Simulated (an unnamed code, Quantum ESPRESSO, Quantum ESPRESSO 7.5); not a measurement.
# Ta2NF2 MXene, 1 layer in an electric field

How does Ta2NF2 MXene, 1 layer respond to a gate-like field without added charge?

Calculated with Quantum ESPRESSO 7.5; plane-wave DFT, PBE, GBRV ultrasoft pseudopotentials (geometry and cross-check by the unnamed code with PAW datasets; geometry under PBE).

This is a report of a sequence of runs, with most program output left out.

## Step 1: Set-up

The cell holds 5 atoms: 2 F, 2 Ta and 1 N. Its edges and angles: a = 3.155 Å, b = 3.155 Å, c = 21.580 Å, α = 90.0°, β = 90.0°, γ = 120.0°. It derives from Ta2NF2. Vacuum lies along c.

This run has no spin polarisation although its electron count is odd. A spin-polarised state was not tried and may lie lower.

## Step 2: Geometry from the unnamed code

A relaxation in the unnamed code fixes the structure of this slab for the runs on it.

input.yaml

```yaml
crystal:
  lattice:
    - [3.15458, 0.0, 0.0]
    - [-1.57729, 2.7319464183, 0.0]
    - [0.0, 0.0, 21.5802396927]
  atoms:
    - { symbol: F, position: [0.3333333333, 0.6666666667, 0.3938788503] }
    - { symbol: Ta, position: [0.6666666667, 0.3333333333, 0.442321622] }
    - { symbol: "N", position: [0.0, 0.0, 0.5] }
    - { symbol: Ta, position: [0.3333333333, 0.6666666667, 0.557678378] }
    - { symbol: F, position: [0.6666666667, 0.3333333333, 0.6061211497] }
kpoints:
  mp_grid: { grid: [12, 12, 1] }
hamiltonian:
  xc: pbe
scf:
  occupations: { method: fermi_dirac, width: 0.05 }
  convergence: { dr2_threshold: 1.0e-08 }
efield:
  axis: 3
  dipole_correction: true
  ramp_position: 0.97
  ramp_width: 0.04
relax:
  f_tol: 0.01
  cell: { fix: [c, alpha, beta] }
output:
  write_potential: true
  write_density: true
  volumetric_format: npy
```

On the command line:

```
> dft run input.yaml --threads 4 --pin off --max-ram 8192MiB --backend cpu --events-out ev --progress --plain --runs-dir out
```

Run time: 21 s. Hardware: 4 threads of Arm Neoverse V2, shared host; peak memory 0.51 GiB; 79 s of CPU time.

Relaxation path:

```
step  energy less that of the first step (eV)  largest force component (eV/Å)  pressure (GPa)  volume (Å³)
   1                                   0.0000                          5.6711            4.24       185.98
   2                                  -1.9679                          1.7117            2.75       190.25
   3                                  -1.5655                          5.0415            4.44       207.49
   4                                  -2.1812                          0.3678            0.49       199.22
   5                                  -2.1917                          0.0061            0.02       202.24
   6                                  -2.1914                          0.0066           -0.07       202.66
  7*                                  -2.2276                          0.0061            0.23       202.66
   8                                  -2.2277                          0.0069            0.02       204.01
  9*                                  -2.2293                          0.0069            0.02       204.01
```

Relaxation steps marked * repeat the geometry before them on a plane-wave basis chosen anew for their cell, so energy and pressure can jump there. Relaxation step 3 was tried and not accepted.

```
cell as run  before  after  change
      a (Å)   3.155  3.304  +4.7 %
      b (Å)   3.155  3.304  +4.7 %
```

The atoms that moved most (Å, along periodic axes as changes of fractional coordinates times the final cell, across vacuum about the mean position):

```
atom     dx     dy      dz  length
 Ta4  0.000  0.000  -0.255   0.255
 Ta2  0.000  0.000   0.255   0.255
  F5  0.000  0.000   0.031   0.031
  F1  0.000  0.000  -0.031   0.031
```

Final coordinates:

```xyz
5
Lattice="3.3040 0.0000 0.0000 -1.6520 2.8613 0.0000 0.0000 0.0000 21.5802" Properties=species:S:1:pos:R:3
F     0.0000    1.9075    8.4688
Ta    1.6520    0.9538    9.8000
N     0.0000    0.0000   10.7901
Ta    0.0000    1.9075   11.7802
F     1.6520    0.9538   13.1115
```

This step gave:

| Item | Value |
| --- | --- |
| free energy | -21867.2510 eV |
| energy at zero smearing | -21867.2430 eV |
| smearing term TS | 0.01586 eV |
| Fermi energy | 2.123 eV |
| symmetry operations | 6 |
| work function of the upper face | 3.653 eV |
| work function of the lower face | 3.653 eV |
| dipole along the normal | 1.06e-6 e·Å |

## Step 3: Ground state: no field

The zero-field run is the reference. tefield and dipfield are on already, so that all runs share k-points and boundary.

Level of this step: plane-wave DFT, PBE, GBRV ultrasoft pseudopotentials (Quantum ESPRESSO 7.5).

f0.in

```
&control
  prefix = 'f0'
  outdir = './out'
  pseudo_dir = './pseudo'
  calculation = 'scf'
  tprnfor = .true.
  tefield = .true.
  dipfield = .true.
/
&system
  ibrav = 0
  nat = 5
  ntyp = 3
  ecutwfc = 40
  ecutrho = 200
  occupations = 'smearing'
  smearing = 'fd'
  degauss = 0.004
  edir = 3
  emaxpos = 0.97
  eopreg = 0.04
  eamp = 0.0
/
&electrons
  conv_thr = 1e-09
  mixing_beta = 0.4
  electron_maxstep = 120
  mixing_mode = 'plain'
/
ATOMIC_SPECIES
  F   18.9984  f_pbe_v1.4.uspp.F.UPF
  Ta  180.9479  ta_pbe_v1.uspp.F.UPF
  N   14.0070  n_pbe_v1.2.uspp.F.UPF
CELL_PARAMETERS angstrom
  3.30397321965868 -0.00000000000000 0.00000000000000
  -1.65198660982934 2.86132474164788 -0.00000000000000
  0.00000000000000 0.00000000000000 21.58023969270000
ATOMIC_POSITIONS crystal
  F   0.333333333333 0.666666666667 0.392431033933
  Ta  0.666666666667 0.333333333333 0.454121243524
  N   -0.000000000000 -0.000000000000 0.499999999419
  Ta  0.333333333333 0.666666666667 0.545878755321
  F   0.666666666667 0.333333333333 0.607568967804
K_POINTS automatic
  12 12 1 0 0 0
```

On the command line:

```
> OMP_NUM_THREADS=1 mpirun -n 4 pw.x -nk 4 -in f0.in > f0.out
```

This step gave:

```
free energy             : -5460.9875 eV
energy at zero smearing : -5460.9782 eV
Fermi energy            : 2.095 eV
dipole along the normal : 0 e·Å
```

The run needed 15 iterations to bring the estimated error under 1e-09 Ry; the largest force on any atom, held or free, is 0.03 eV/Å.

## Step 4: Electrostatic potential

plot_num = 11 writes the bare and Hartree potential. It leaves out exchange and correlation, which fade slowly, so it flattens close to the surface.

f0.pot.in

```
&inputpp
  prefix = 'f0'
  outdir = './out'
  filplot = 'f0.pot.dat'
  plot_num = 11
/
```

On the command line:

```
> OMP_NUM_THREADS=1 mpirun -n 4 pp.x -in f0.pot.in > f0.pot.out
```

Read from the output:

- work function of the upper face: 3.682 eV
- slope of the potential above: 4.81e-5 eV/Å
- upper vacuum line continued to the top atoms, over the Fermi level: 3.682 eV
- work function of the lower face: 3.682 eV
- slope of the potential below: -4.12e-5 eV/Å
- lower vacuum line continued to the bottom atoms, over the Fermi level: 3.682 eV

The vacuum is flat to 0.1 meV/Å, so its level is well defined. Inside the slab the curve depends on the local part of the pseudopotentials; only the vacuum level has a meaning of its own.

## Step 5: Bands along a path: no field

The density is frozen and the levels are solved along a path.

f0.bands.in is the input of step 3 with these lines changed:

```diff
@@ -1,7 +1,6 @@
 &control
-  prefix = 'f0'
+  prefix = 'f0.bands'
   outdir = './out'
   pseudo_dir = './pseudo'
-  calculation = 'scf'
-  tprnfor = .true.
+  calculation = 'bands'
   tefield = .true.
@@ -22,8 +21,9 @@
   eamp = 0.0
+  nbnd = 28
 /
 &electrons
-  conv_thr = 1e-09
+  conv_thr = 1e-07
   mixing_beta = 0.4
   electron_maxstep = 120
-  mixing_mode = 'plain'
+  mixing_mode = 'local-TF'
 /
@@ -43,3 +43,7 @@
   F   0.666666666667 0.333333333333 0.607568967804
-K_POINTS automatic
-  12 12 1 0 0 0
+K_POINTS crystal_b
+4
+  0.0000000000 0.0000000000 0.0000000000 14
+  0.5000000000 0.0000000000 0.0000000000 14
+  0.3333333333 0.3333333333 0.0000000000 14
+  0.0000000000 0.0000000000 0.0000000000 1
```

On the command line:

```
> cp -r out/f0.save out/f0.bands.save
> cp out/f0.xml out/f0.bands.xml
> OMP_NUM_THREADS=1 mpirun -n 4 pw.x -nk 4 -in f0.bands.in > f0.bands.out
```

Band numbers count within the set of bands kept for display. Electronic bands along the path, in eV, zero at the Fermi level; # counts the bands kept:

```
  point     #7     #8     #9    #10    #11   #12   #13   #14
      Γ  -6.33  -2.41  -2.41  -0.67  -0.09  1.23  1.66  1.66
halfway  -6.34  -3.22  -1.32  -0.45   0.76  1.33  1.84  1.88
      M  -6.33  -3.78   0.22   0.33   0.97  1.77  2.22  2.82
halfway  -6.40  -3.11  -0.71  -0.40   1.97  1.98  2.08  2.82
      K  -6.45  -1.61  -1.61  -1.52   2.05  2.05  2.39  3.18
halfway  -6.35  -2.90  -1.93   0.25   0.85  1.33  1.80  2.30
      Γ  -6.33  -2.41  -2.41  -0.67  -0.09  1.23  1.66  1.66
```

## Step 6: Ground state: field 0.1 V/Å

eamp is the field in Hartree atomic units (1 a.u. = 51.42 V/Å). With dipfield on, it is the field in the vacuum beside an isolated sheet. The run starts from the density of the one before.

f1.in is the input of step 3 with these lines changed:

```diff
@@ -1,3 +1,3 @@
 &control
-  prefix = 'f0'
+  prefix = 'f1'
   outdir = './out'
@@ -21,3 +21,3 @@
   eopreg = 0.04
-  eamp = 0.0
+  eamp = 0.00194469
 /
@@ -28,2 +28,3 @@
   mixing_mode = 'plain'
+  startingpot = 'file'
 /
```

On the command line:

```
> cp -r out/f0.save out/f1.save
> OMP_NUM_THREADS=1 mpirun -n 4 pw.x -nk 4 -in f1.in > f1.out
```

Numbers from this step:

- free energy: -5460.9889 eV
- energy at zero smearing: -5460.9796 eV
- Fermi energy: 2.110 eV
- dipole along the normal: 0.02767 e·Å

The dipole goes from 0.0000 to 0.0277 e Å, 0.2767 e Å per V/Å.

## Step 7: Potential by pp.x

f1.pot.in

```
&inputpp
  prefix = 'f1'
  outdir = './out'
  filplot = 'f1.pot.dat'
  plot_num = 11
/
```

On the command line:

```
> OMP_NUM_THREADS=1 mpirun -n 4 pp.x -in f1.pot.in > f1.pot.out
```

Numbers from this step:

| Quantity | Value |
| --- | --- |
| slope of the potential above | 0.1000 eV/Å |
| upper vacuum line continued to the top atoms, over the Fermi level | 3.651 eV |
| slope of the potential below | 0.09995 eV/Å |
| lower vacuum line continued to the bottom atoms, over the Fermi level | 3.716 eV |

The slope in the vacuum is 0.100 eV/Å for an applied 0.10 V/Å, as it should be.

## Step 8: Self-consistent run: field 0.2 V/Å

f2.in is the input of step 6 with these lines changed:

```diff
@@ -1,3 +1,3 @@
 &control
-  prefix = 'f1'
+  prefix = 'f2'
   outdir = './out'
@@ -21,3 +21,3 @@
   eopreg = 0.04
-  eamp = 0.00194469
+  eamp = 0.00388938
 /
```

On the command line:

```
> cp -r out/f0.save out/f2.save
> OMP_NUM_THREADS=1 mpirun -n 4 pw.x -nk 4 -in f2.in > f2.out
```

Numbers from this step:

| Property | Result |
| --- | --- |
| free energy | -5460.9931 eV |
| energy at zero smearing | -5460.9837 eV |
| Fermi energy | 2.124 eV |
| dipole along the normal | 0.05540 e·Å |

The dipole goes from 0.0000 to 0.0554 e Å, 0.2770 e Å per V/Å.

## Step 9: Potential by pp.x

f2.pot.in

```
&inputpp
  prefix = 'f2'
  outdir = './out'
  filplot = 'f2.pot.dat'
  plot_num = 11
/
```

On the command line:

```
> OMP_NUM_THREADS=1 mpirun -n 4 pp.x -in f2.pot.in > f2.pot.out
```

Numbers from this step:

```
slope of the potential above                                          : 0.2000 eV/Å
upper vacuum line continued to the top atoms, over the Fermi level    : 3.621 eV
slope of the potential below                                          : 0.1999 eV/Å
lower vacuum line continued to the bottom atoms, over the Fermi level : 3.753 eV
```

The slope in the vacuum is 0.200 eV/Å for an applied 0.20 V/Å, as it should be.

## Step 10: Band structure: field 0.2 V/Å

f2.bands.in is the input of step 5 with these lines changed:

```diff
@@ -1,3 +1,3 @@
 &control
-  prefix = 'f0.bands'
+  prefix = 'f2.bands'
   outdir = './out'
@@ -20,3 +20,3 @@
   eopreg = 0.04
-  eamp = 0.0
+  eamp = 0.00388938
   nbnd = 28
```

On the command line:

```
> cp -r out/f2.save out/f2.bands.save
> cp out/f2.xml out/f2.bands.xml
> OMP_NUM_THREADS=1 mpirun -n 4 pw.x -nk 4 -in f2.bands.in > f2.bands.out
```

Band numbers count within the set of bands kept for display. The electronic bands at the labelled points (eV, zero at the Fermi level; # counts the bands kept):

```
  point     #7     #8     #9    #10    #11   #12   #13   #14
      Γ  -6.33  -2.41  -2.41  -0.67  -0.09  1.22  1.66  1.66
halfway  -6.33  -3.22  -1.32  -0.45   0.76  1.32  1.84  1.88
      M  -6.33  -3.78   0.22   0.33   0.97  1.77  2.22  2.82
halfway  -6.40  -3.11  -0.71  -0.40   1.97  1.99  2.08  2.82
      K  -6.45  -1.61  -1.61  -1.52   2.05  2.06  2.39  3.17
halfway  -6.34  -2.90  -1.93   0.25   0.85  1.33  1.80  2.30
      Γ  -6.33  -2.41  -2.41  -0.67  -0.09  1.22  1.66  1.66
```

Upper empty bands that drop with the field can be states of the vacuum, held by the sawtooth; they depend on the cell's width.

## Step 11: SCF with pw.x: field 0.4 V/Å

f3.in is the input of step 8 with these lines changed:

```diff
@@ -1,3 +1,3 @@
 &control
-  prefix = 'f2'
+  prefix = 'f3'
   outdir = './out'
@@ -21,3 +21,3 @@
   eopreg = 0.04
-  eamp = 0.00388938
+  eamp = 0.00777876
 /
```

On the command line:

```
> cp -r out/f0.save out/f3.save
> OMP_NUM_THREADS=1 mpirun -n 4 pw.x -nk 4 -in f3.in > f3.out
```

Read from the output:

* free energy: -5461.0097 eV
* energy at zero smearing: -5461.0004 eV
* Fermi energy: 2.145 eV
* dipole along the normal: 0.1112 e·Å

The dipole goes from 0.0000 to 0.1112 e Å, 0.2780 e Å per V/Å.

## Step 12: Electrostatic potential

f3.pot.in

```
&inputpp
  prefix = 'f3'
  outdir = './out'
  filplot = 'f3.pot.dat'
  plot_num = 11
/
```

On the command line:

```
> OMP_NUM_THREADS=1 mpirun -n 4 pp.x -in f3.pot.in > f3.pot.out
```

Numbers from this step:

| Property | Result |
| --- | --- |
| slope of the potential above | 0.4000 eV/Å |
| upper vacuum line continued to the top atoms, over the Fermi level | 3.568 eV |
| slope of the potential below | 0.3998 eV/Å |
| lower vacuum line continued to the bottom atoms, over the Fermi level | 3.838 eV |

The slope in the vacuum is 0.400 eV/Å for an applied 0.40 V/Å, as it should be.

Each curve counts from the Fermi level of its own run.

The runs together. The potential energy by z:

```
z (Å)  potential at 0 V/Å (eV)  potential at 0.1 V/Å (eV)  potential at 0.2 V/Å (eV)  potential at 0.4 V/Å (eV)
    0                     3.68                       3.28                       2.87                       2.08
    1                     3.68                       2.97                       2.26                      0.852
    2                     3.68                       3.07                       2.46                       1.25
    3                     3.68                       3.17                       2.66                       1.65
    4                     3.68                       3.27                       2.86                       2.05
    5                     3.68                       3.37                       3.06                       2.45
    6                     3.68                       3.46                       3.25                       2.84
    7                     3.60                       3.48                       3.37                       3.14
    8                   0.0419                     5.9e-4                    -0.0395                     -0.116
    9                    -6.90                      -6.91                      -6.92                      -6.94
   10                    -8.70                      -8.70                      -8.70                      -8.70
   11                    -13.5                      -13.5                      -13.5                      -13.5
   12                    -8.51                      -8.51                      -8.51                      -8.50
   13                    -7.61                      -7.59                      -7.57                      -7.53
   14                     3.03                       3.10                       3.17                       3.31
   15                     3.66                       3.82                       3.98                       4.31
   16                     3.68                       3.94                       4.20                       4.72
   17                     3.68                       4.04                       4.40                       5.12
   18                     3.68                       4.14                       4.60                       5.52
   19                     3.68                       4.24                       4.80                       5.92
   20                     3.68                       4.34                       5.00                       6.32
   21                     3.68                       4.30                       4.93                       6.18
```

## Step 13: Band structure: field 0.4 V/Å

f3.bands.in is the input of step 10 with these lines changed:

```diff
@@ -1,3 +1,3 @@
 &control
-  prefix = 'f2.bands'
+  prefix = 'f3.bands'
   outdir = './out'
@@ -20,3 +20,3 @@
   eopreg = 0.04
-  eamp = 0.00388938
+  eamp = 0.00777876
   nbnd = 28
```

On the command line:

```
> cp -r out/f3.save out/f3.bands.save
> cp out/f3.xml out/f3.bands.xml
> OMP_NUM_THREADS=1 mpirun -n 4 pw.x -nk 4 -in f3.bands.in > f3.bands.out
```

Band numbers count within the set of bands kept for display. Electronic bands along the path, in eV, zero at the Fermi level; # counts the bands kept:

```
  point     #7     #8     #9    #10    #11   #12   #13   #14
      Γ  -6.32  -2.41  -2.41  -0.68  -0.09  1.19  1.37  1.66
halfway  -6.33  -3.22  -1.32  -0.45   0.76  1.31  1.84  1.88
      M  -6.33  -3.78   0.22   0.33   0.97  1.77  2.22  2.82
halfway  -6.39  -3.11  -0.71  -0.40   1.96  1.99  2.08  2.82
      K  -6.45  -1.62  -1.60  -1.52   2.04  2.06  2.39  3.16
halfway  -6.34  -2.90  -1.93   0.25   0.85  1.32  1.80  2.29
      Γ  -6.32  -2.41  -2.41  -0.68  -0.09  1.19  1.37  1.66
```

Upper empty bands that drop with the field can be states of the vacuum, held by the sawtooth; they depend on the cell's width.

## Step 14: Valence density

plot_num = 0 writes the valence density.

f0.rho.in

```
&inputpp
  prefix = 'f0'
  outdir = './out'
  filplot = 'f0.rho.dat'
  plot_num = 0
/
```

On the command line:

```
> OMP_NUM_THREADS=1 mpirun -n 4 pp.x -in f0.rho.in > f0.rho.out
```

Read from the output:

* electrons by integration: 45.00 e

The valence density, planar mean oscillates, so the rows of the table below give means over windows of 1.69 Å about each position, cut where the curve ends. Its maxima inside the range that stand out by 2 % of the span (Å: e/Å³): 8.4: 0.971, 10.1: 1.09, 11.5: 1.09, 13.2: 0.971. Its minima: 9.0: 0.483, 10.8: 0.843, 12.6: 0.483.

Mean over planes. Valence density, planar mean against z; means over each step:

z (Å), valence density, planar mean (e/Å³) and a bar:
```
     4.23       0.00 
     5.92       0.00 
     7.61       0.23 #######
     9.30       0.82 ##########################
    10.99       0.94 ##############################
    12.68       0.76 ########################
    14.37       0.06 ##
    16.05       0.00
```

Valence density in the ca plane at fractional y = 0.333, with atoms of Ta and F within 0.2 Å of it. It is the smooth field of the valence electrons, not physical close to the nuclei.

Ten steps, logarithmic in the rise over the least value, from '0' (0 e/Å³) to '9' (11 e/Å³), each cell a mean:
```
33333333333333333333334565444434454333333333
33333333333333333333346777544334787433333333
33333333333333333333347707644345898533333333
33333333333333333333346877644335898533333333
33333333333333333333335676544334565433333333
33333333333333333333334444444443443333333333
33333333333333333333433334444444333333333333
33333333333333333333443334444544333333333333
33333333333333333333333344444443333333333333
```
Columns run along c (16.0 Å, from fractional 0.05 to 0.79 of the cell), rows up along a (3.3 Å). Atoms in or near the plane, at fractional coordinates: Ta at (0.45, 0.67), F at (0.61, 0.67).

The density integrates to 45.000 electrons, as the 45 of the input ask.

## Step 15: Density by pp.x

f2.rho.in

```
&inputpp
  prefix = 'f2'
  outdir = './out'
  filplot = 'f2.rho.dat'
  plot_num = 0
/
```

On the command line:

```
> OMP_NUM_THREADS=1 mpirun -n 4 pp.x -in f2.rho.in > f2.rho.out
```

(Part 1 of 2 ends here.)

[Logs are printed without paths, hosts, clocks, repeated set-up lines and the standing remarks that a program may print on its own settings, such as how far it seeks lower states.]

[Hosts, paths, dates, database ids (printed as entryN), source tags and the programs' standing remarks are cut or masked in the printed files.]

[Maps of the electrostatic potential energy from the unnamed code leave out the sawtooth potential of an applied field or a dipole correction, so their vacuum need not be flat; planar profiles and work functions include it.]
